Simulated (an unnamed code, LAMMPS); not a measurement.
# Glassy 77SiO2-6B2O3-8CaO-8MgO (mol %) (142 atoms): cheaper and dearer calculations compared, part 2 of 2

One fixed geometry of glassy 77SiO2-6B2O3-8CaO-8MgO (mol %) (142 atoms) is solved on a ladder of settings. A setting counts as converged where the r.m.s. difference of forces stays under 1 % of the r.m.s. force.

unnamed code; Kohn-Sham DFT, PBE, PAW (set soft_2), plane waves.

The cell: 37 Si, 6 B, 4 Ca, 4 Mg and 91 O. The quench rate of 300 K/ps is orders of magnitude faster than experiment. The starting topology of bonds comes from the classical model. Only the Γ point is sampled, in a cell whose shortest periodic width is 12 Å.

So far. Step 7 (Functional r2SCAN (500 eV)): Forces differ from the reference by 156 meV/Å r.m.s., 14 % of their size; the pressure by -4.8 GPa and the gap by +0.50 eV. It took 57 s and 10 cycles; the reference's time can't be set against it, since the two runs asked for unlike analyses. Step 8 (Changed: accuracy = "high" and scf.n_extra_bands = 8): Forces differ from the reference by 0.013 meV/Å r.m.s., 0.0012 % of their size, well within a tolerance of 1 %.

## 9. All settings compared

Differences are against the plane-wave reference (Kohn-Sham DFT, PBE, PAW (set soft_2), plane waves), whose r.m.s. force component is 1.08 eV/Å. Energies are set beside the reference only for runs with its functional, potentials and electron count. The program adds a Pulay correction for the finite basis to its stress, so pressure follows the cutoff otherwise than in a code without one. Times are for 4 threads of Intel Xeon Platinum 8488C (Sapphire Rapids), shared host. The reference's time includes ELF and grids, which some other runs skip.

```
                                          run  Δ force, r.m.s. (meV/Å)  share of r.m.s. force (%)  Δ energy (meV/atom)  Δ pressure (GPa)  Δ gap (eV)  cycles   time  host memory (GiB)
                                    reference                        -                          -                    -                 -           -       9   36 s                3.0
charge +1 (smearing 0.025 eV, spin polarised)                      180                       16.6                    -                 -           -      44  2 min                5.0
                               functional LDA                      176                       16.2                    -             -7.06      -0.137      10   26 s                2.8
                                cutoff 500 eV                    0.684                      0.063                -3.34            0.0172      7.0e-4       9   33 s                3.6
                   functional r2SCAN (500 eV)                      156                       14.4                    -             -4.85       0.502      10   57 s                5.5
  accuracy = "high" and scf.n_extra_bands = 8                    0.013                     0.0012                    0                 0           0      12   26 s                2.8
```

## 10. What the reference run shows

With the settings judged, the reference run is read for its physics.

Neighbours are counted within 2.08 Å (O-Si), 1.83 Å (O-B), 2.83 Å (O-Ca), 2.42 Å (O-Mg).

Length of the force by element and coordination:

```
element  coordination  atoms  mean length of the force (eV/Å)  spread  least   most
      B           all      6                             2.39   0.544   1.64   3.20
      B             3      5                             2.38   0.596   1.64   3.20
      B             4      1                             2.45       0   2.45   2.45
     Ca           all      4                             1.27   0.608  0.507   2.03
     Ca             4      2                            0.690   0.182  0.507  0.872
     Ca             5      1                             1.68       0   1.68   1.68
     Ca             6      1                             2.03       0   2.03   2.03
     Mg           all      4                             1.23   0.618  0.507   1.85
     Mg             4      3                             1.47   0.527  0.727   1.85
     Mg             5      1                            0.507       0  0.507  0.507
      O           all     91                             1.27   0.712  0.189   3.98
      O             2     70                             1.27   0.765  0.189   3.98
      O             3     21                             1.27   0.493  0.434   2.25
     Si           all     37                             2.38    1.13  0.575   4.88
```

Löwdin charges by element and coordination (they lack the spilled electrons, 0.072 e an atom on average):

```
element  coordination  atoms  mean charge (e)  spread  least    most
      B           all      6            0.638  0.0339  0.574   0.673
      B             3      5            0.651  0.0195  0.621   0.673
      B             4      1            0.574       0  0.574   0.574
     Ca           all      4             1.79  0.0092   1.77    1.80
     Ca             4      2             1.78  0.0082   1.77    1.79
     Ca             5      1             1.80       0   1.80    1.80
     Ca             6      1             1.79       0   1.79    1.79
     Mg           all      4             1.65  0.0055   1.64    1.66
     Mg             4      3             1.65  0.0062   1.64    1.66
     Mg             5      1             1.65       0   1.65    1.65
      O           all     91           -0.791   0.120  -1.07  -0.568
      O             2     70           -0.777  0.0992  -1.01  -0.568
      O             3     21           -0.838   0.164  -1.07  -0.603
     Si           all     37             1.75  0.0372   1.67    1.82
```

Density of states as counts of states in windows of 1 eV (from the Fermi level), total and the larger projections:

```
from (eV)  to (eV)  total   O p  Si p
      -10       -9   24.9  16.9   1.5
       -9       -8   27.0  19.2   2.9
       -8       -7   43.1  32.1   6.7
       -7       -6   44.0  33.7   7.0
       -6       -5   44.5  36.2   3.8
       -5       -4   77.1  66.5   4.8
       -4       -3   96.6  88.6   3.3
       -3       -2   94.0  88.8   1.9
       -2       -1   52.2  50.0   0.8
       -1        0   24.2  22.9   0.6
        0        1    1.1   1.0   0.0
        1        2    0.0   0.0   0.0
        2        3    0.8   0.0   0.0
        3        4    4.9   0.3   0.4
        4        5   23.8   2.3   3.2
```

With fixed occupations the program's Fermi level is the highest filled level; weight inside the gap is the broadening of levels at its edges.

Between -26 and -10 eV lie 223 more states.

The stored curve holds about 752 of the 792 electrons; the rest, give or take the few that broadening carries across the Fermi level, lie in deeper levels below its range.

The levels nearest the highest filled one (over half full), pooled over k-points and spins:

```
level less the highest filled one (eV)  occupation
                                -0.484           2
                                -0.403           2
                                -0.314           2
                                -0.295           2
                                -0.124           2
                                     0           2
                                  3.02           0
                                  3.73           0
                                  3.99           0
                                  4.04           0
                                  4.36           0
                                  4.47           0
```

ELF in the bc plane at fractional x = 0.357, with atoms of Si and Ca and Mg and O within 0.2 Å of it. It is the smooth field of the valence electrons, not physical close to the nuclei.

Ten even steps from '0' (0.00) to '9' (0.85), each cell a mean:
```
00000235642477641003788753000000000
00000013311256420026986985100000000
00001478973122100026987985100000000
00002896797310000002577741000267520
00002797897310000000011100001799982
15652257862110001001111357622899993
59996211202444014332214899961489851
58998400003434125664115999983012111
26885200000221013453113788861036653
31222100001122100113453224410279998
32125431001244200025886310000489998
21234431000012100025776310000257764
11111111465310000002332000000001100
00000026988851001100000000000000000
10000048967971012210025665200000122
20000026899840001100158998400011233
33320001454200100000048997202431111
88984000000157763000013552258995225
96795134301588897200011222697599338
98893243401697797201478862588798327
67761022100378874003898984148985113
11100134541012210003798984002441000
22101589973000000001478863000000001
32101578973235420001233321000000001
```
Columns run along b (12.3 Å), rows up along c (12.3 Å). Atoms in or near the plane, at fractional coordinates: Si at (0.04, 0.57), Si at (0.60, 0.65), Si at (0.93, 0.28), Ca at (0.90, 0.77), Mg at (0.34, 0.69), O at (0.83, 0.20), O at (0.27, 0.39), O at (0.63, 0.91), O at (0.04, 0.21), O at (0.21, 0.83).

Valence density in the bc plane at fractional x = 0.357, with atoms of Si and Ca and Mg and O within 0.2 Å of it. It is the smooth field of the valence electrons, not physical close to the nuclei.

Ten steps, logarithmic in the rise over the least value, from '0' (0 e/Å³) to '9' (20 e/Å³), each cell a mean:
```
00000012222222110001234320000000000
00000011211222100001467531000000000
00000134432111000001467531000000000
00001357752110000000233210000122210
00001357642100000000011000001356541
11221123321121000000111112111467652
23442100014786101111112345421245531
24542100005997211222112466521011111
23332000001452001122112344310012222
21111000000010000011222111100023443
21122100000000000001222100000013443
11122110000000000001221100000001222
01111111122100000000010000000000000
00000012465310000000000000000000000
00000013677520000000001211000000111
10000002454310000000013432100001121
11100000111100000000012332101111111
44431011000112321000001221124442112
57752367411246642000001111246764223
56642489711246652000123321246753112
23221145310124421001256532123321001
11100012210001100001356531000000000
11000123321000000000134321000000000
00000123332111100000122210000000000
```
Columns run along b (12.3 Å), rows up along c (12.3 Å). Atoms in or near the plane, at fractional coordinates: Si at (0.04, 0.57), Si at (0.60, 0.65), Si at (0.93, 0.28), Ca at (0.90, 0.77), Mg at (0.34, 0.69), O at (0.83, 0.20), O at (0.27, 0.39), O at (0.63, 0.91), O at (0.04, 0.21), O at (0.21, 0.83).

Mean Löwdin charges: B +0.64, Ca +1.79, Mg +1.65, O -0.79, Si +1.75 e (they miss 1.3 % of the electrons, so they add up to more than the cell's charge).

## 11. Structure statistics

Bonds and neighbours are counted at the geometry of the runs.

Density 2.52 g/cm³, 13.07 Å³ an atom.

Pair distribution functions g(r), in bins of 0.2 Å:

```
r (Å)  total   O-O   O-Si   O-B  O-Ca  O-Mg  Si-Si
 1.30   0.39  0.00   0.00  7.15  0.00  0.00   0.00
 1.50   0.88  0.00   1.69  5.84  0.00  0.00   0.00
 1.70   3.50  0.00  10.49  0.00  0.00  0.00   0.00
 1.90   0.12  0.00   0.00  0.00  0.00  3.21   0.00
 2.10   0.14  0.00   0.00  0.00  0.00  3.86   0.00
 2.30   0.23  0.19   0.00  0.00  3.40  0.75   0.00
 2.50   1.17  2.43   0.03  0.20  3.29  0.34   0.00
 2.70   1.46  3.27   0.06  0.55  0.00  1.07   0.30
 2.90   1.00  1.25   0.29  0.00  0.23  0.25   2.56
 3.10   0.90  0.89   0.56  1.11  0.62  0.42   2.60
 3.30   0.82  0.75   0.74  1.00  0.19  0.72   1.23
 3.50   0.91  0.67   1.19  1.43  1.15  0.99   0.09
 3.70   0.92  0.48   1.23  1.88  1.48  1.45   0.23
 3.90   1.06  0.63   1.69  1.50  1.20  0.82   0.42
 4.10   1.10  0.68   1.72  1.29  0.72  0.72   1.03
 4.30   1.08  0.86   1.50  0.52  0.98  1.64   0.64
 4.50   0.90  0.97   0.59  0.67  1.00  2.21   1.56
 4.70   1.11  1.33   0.77  1.10  1.29  1.02   1.62
 4.90   0.98  1.25   0.63  0.72  1.19  0.85   1.08
 5.10   1.06  1.42   0.76  0.36  1.35  0.62   0.83
 5.30   1.02  1.18   0.87  1.29  0.73  0.65   1.27
 5.50   1.05  1.09   0.98  1.16  1.07  0.54   1.21
 5.70   0.99  0.80   1.23  1.04  0.86  0.80   1.06
 5.90   0.97  0.89   1.09  0.90  1.05  0.70   0.94
```

Bonds by pair of elements; cutoffs follow the first minimum of g(r), held within bounds set by covalent radii, and pairs that aren't listed don't count as bonded:

```
pair A-B  cutoff (Å)  bonds  mean length (Å)  spread (Å)  shortest (Å)  B about A  A about B
    O-Si        2.08    148             1.64       0.032          1.54       1.63          4
     O-B        1.83     19             1.42       0.045          1.38      0.209       3.17
    O-Ca        2.83     19             2.41       0.098          2.26      0.209       4.75
    O-Mg        2.42     17             2.06       0.147           1.9      0.187       4.25
```

How many atoms have how many bonded neighbours:

```
element  mean   2   3   4  5  6
      B  3.17   0   5   1  0  0
     Ca  4.75   0   0   2  1  1
     Mg  4.25   0   0   3  1  0
      O  2.23  70  21   0  0  0
     Si     4   0   0  37  0  0
```

Oxygen atoms by the number of network formers (Si, P, Ge, B, Al, As, Ga) bound to them:

```
network formers bound to O  O atoms  per cent
                         0        0         0
                         1       15      16.5
                         2       76      83.5
```

Network units: each former by its oxygen neighbours and how many of them bridge to another former:

```
former  O neighbours  bridging O  atoms
    Si             4           3     15
    Si             4           4     22
     B             3           3      5
     B             4           4      1
```

Rings of the network by King's shortest-path rule, up to 12 atoms, one path for each pair of neighbours; H, halogens, alkali and alkaline-earth atoms are left out, and the last column divides by all other atoms, bonded or not:

```
ring size (atoms)  rings  per network atom
                6      1             0.007
                8      6             0.045
               10      6             0.045
               12     12              0.09
```

Counting bonds as in the table, 83 % of B atoms have 3, 50 % of Ca atoms have 4, 75 % of Mg atoms have 4 and 77 % of O atoms have 2 bonded neighbours. 84 % of the oxygens bridge two formers (Si and B) and 16 % are non-bridging. The commonest Si unit has 4 oxygens, 4 of them shared with other formers (22 of 37 atoms). Rings of 12 atoms are the most common (48 % of those counted); sizes run from 6 to 12, where the search stops.

Local excerpt of 10 atoms (numbers count through the whole input) about O140, which has 3 bonded neighbours where the commonest count for O is 2; x, y, z are measured from there.

```
atom      x      y      z  distance (Å)  bonds  Löwdin charge (e)     Fx     Fy  Fz (eV/Å)
O140   0.00   0.00   0.00          0.00      3              -0.69  -0.86  -0.59      -0.38
 B39   0.50   0.93   1.02          1.48      4               0.57   2.32  -0.46       0.63
 Si9  -0.55  -0.31  -1.57          1.69      4               1.70   0.47   1.56      -0.67
O102   1.55   1.79   0.55          2.43      2              -0.66   0.93   0.64      -0.86
Ca46  -0.75  -2.15   0.89          2.44      4               1.79   0.39   0.72      -0.31
O105  -0.49   1.77   1.63          2.46      3              -0.67  -0.47   0.36      -1.65
 O69   1.15   0.08   2.18          2.47      2              -0.71  -0.75  -0.74       0.56
O121  -1.16  -1.78  -1.47          2.58      3              -1.04  -0.25  -0.64       1.43
 O70   0.78  -0.14  -2.56          2.68      2              -0.80   0.45  -0.30      -0.16
O111  -1.63   0.78  -2.21          2.86      2              -0.79   0.06  -0.23      -0.28
```

The column of bonds counts only the pairs O-Si within 2.08 Å, O-B within 1.83 Å, O-Ca within 2.83 Å, O-Mg within 2.42 Å; other neighbours, such as metal atoms beside each other in a compound, aren't counted, and periodic images can show an atom twice.

## 12. Outcome

```json
{"free energy per atom": "-642.2656 eV/atom", "pressure": "0.3466 GPa", "r.m.s. force component": "1.084 eV/Å", "gap (highest filled to lowest empty level)": "3.016 eV", "wall time of the 6 DFT runs": "5 min"}
```

In words: Tightening the reference moves its forces by 0.063 % with a cutoff of 500 eV, within the tolerance. No finished run tests a denser k-mesh on its own, so convergence there is open. Of the other numerical variants, accuracy = "high" and scf.n_extra_bands = 8 (0.0012 %) stays within 1 % of the reference. Among the changes of functional, dispersion, potentials or spin set against this reference, functional LDA moves the forces most, by 176 meV/Å r.m.s. (16 %).

In the run with charge +1 (smearing 0.025 eV, spin polarised): the cell holds a total moment of 0.996 μB. In the reference run: the highest filled and lowest empty levels differ by 3.02 eV (at Γ alone); a semilocal functional tends to put such gaps too low. In a disordered cell it changes from sample to sample, and tail or defect levels can set it. Counting bonds as in the table, 83 % of B atoms have 3, 50 % of Ca atoms have 4, 75 % of Mg atoms have 4 and 77 % of O atoms have 2 bonded neighbours. 84 % of the oxygens bridge two formers (Si and B) and 16 % are non-bridging.

What to keep in mind: In the spin-polarised runs the search for a state of lower energy was switched off. The force components of 1.1 eV/Å r.m.s. come partly from thermal motion and partly from the difference between the classical potential and DFT. The pressure of a single frame lacks the kinetic term. Charged cells carry a uniform neutralising background, with no correction for images.

[Logs are printed without paths, hosts, clocks, repeated set-up lines and the standing remarks that a program may print on its own settings, such as how far it seeks lower states.]

[Hosts, paths, dates, database ids (printed as entryN), source tags and the programs' standing remarks are cut or masked in the printed files.]
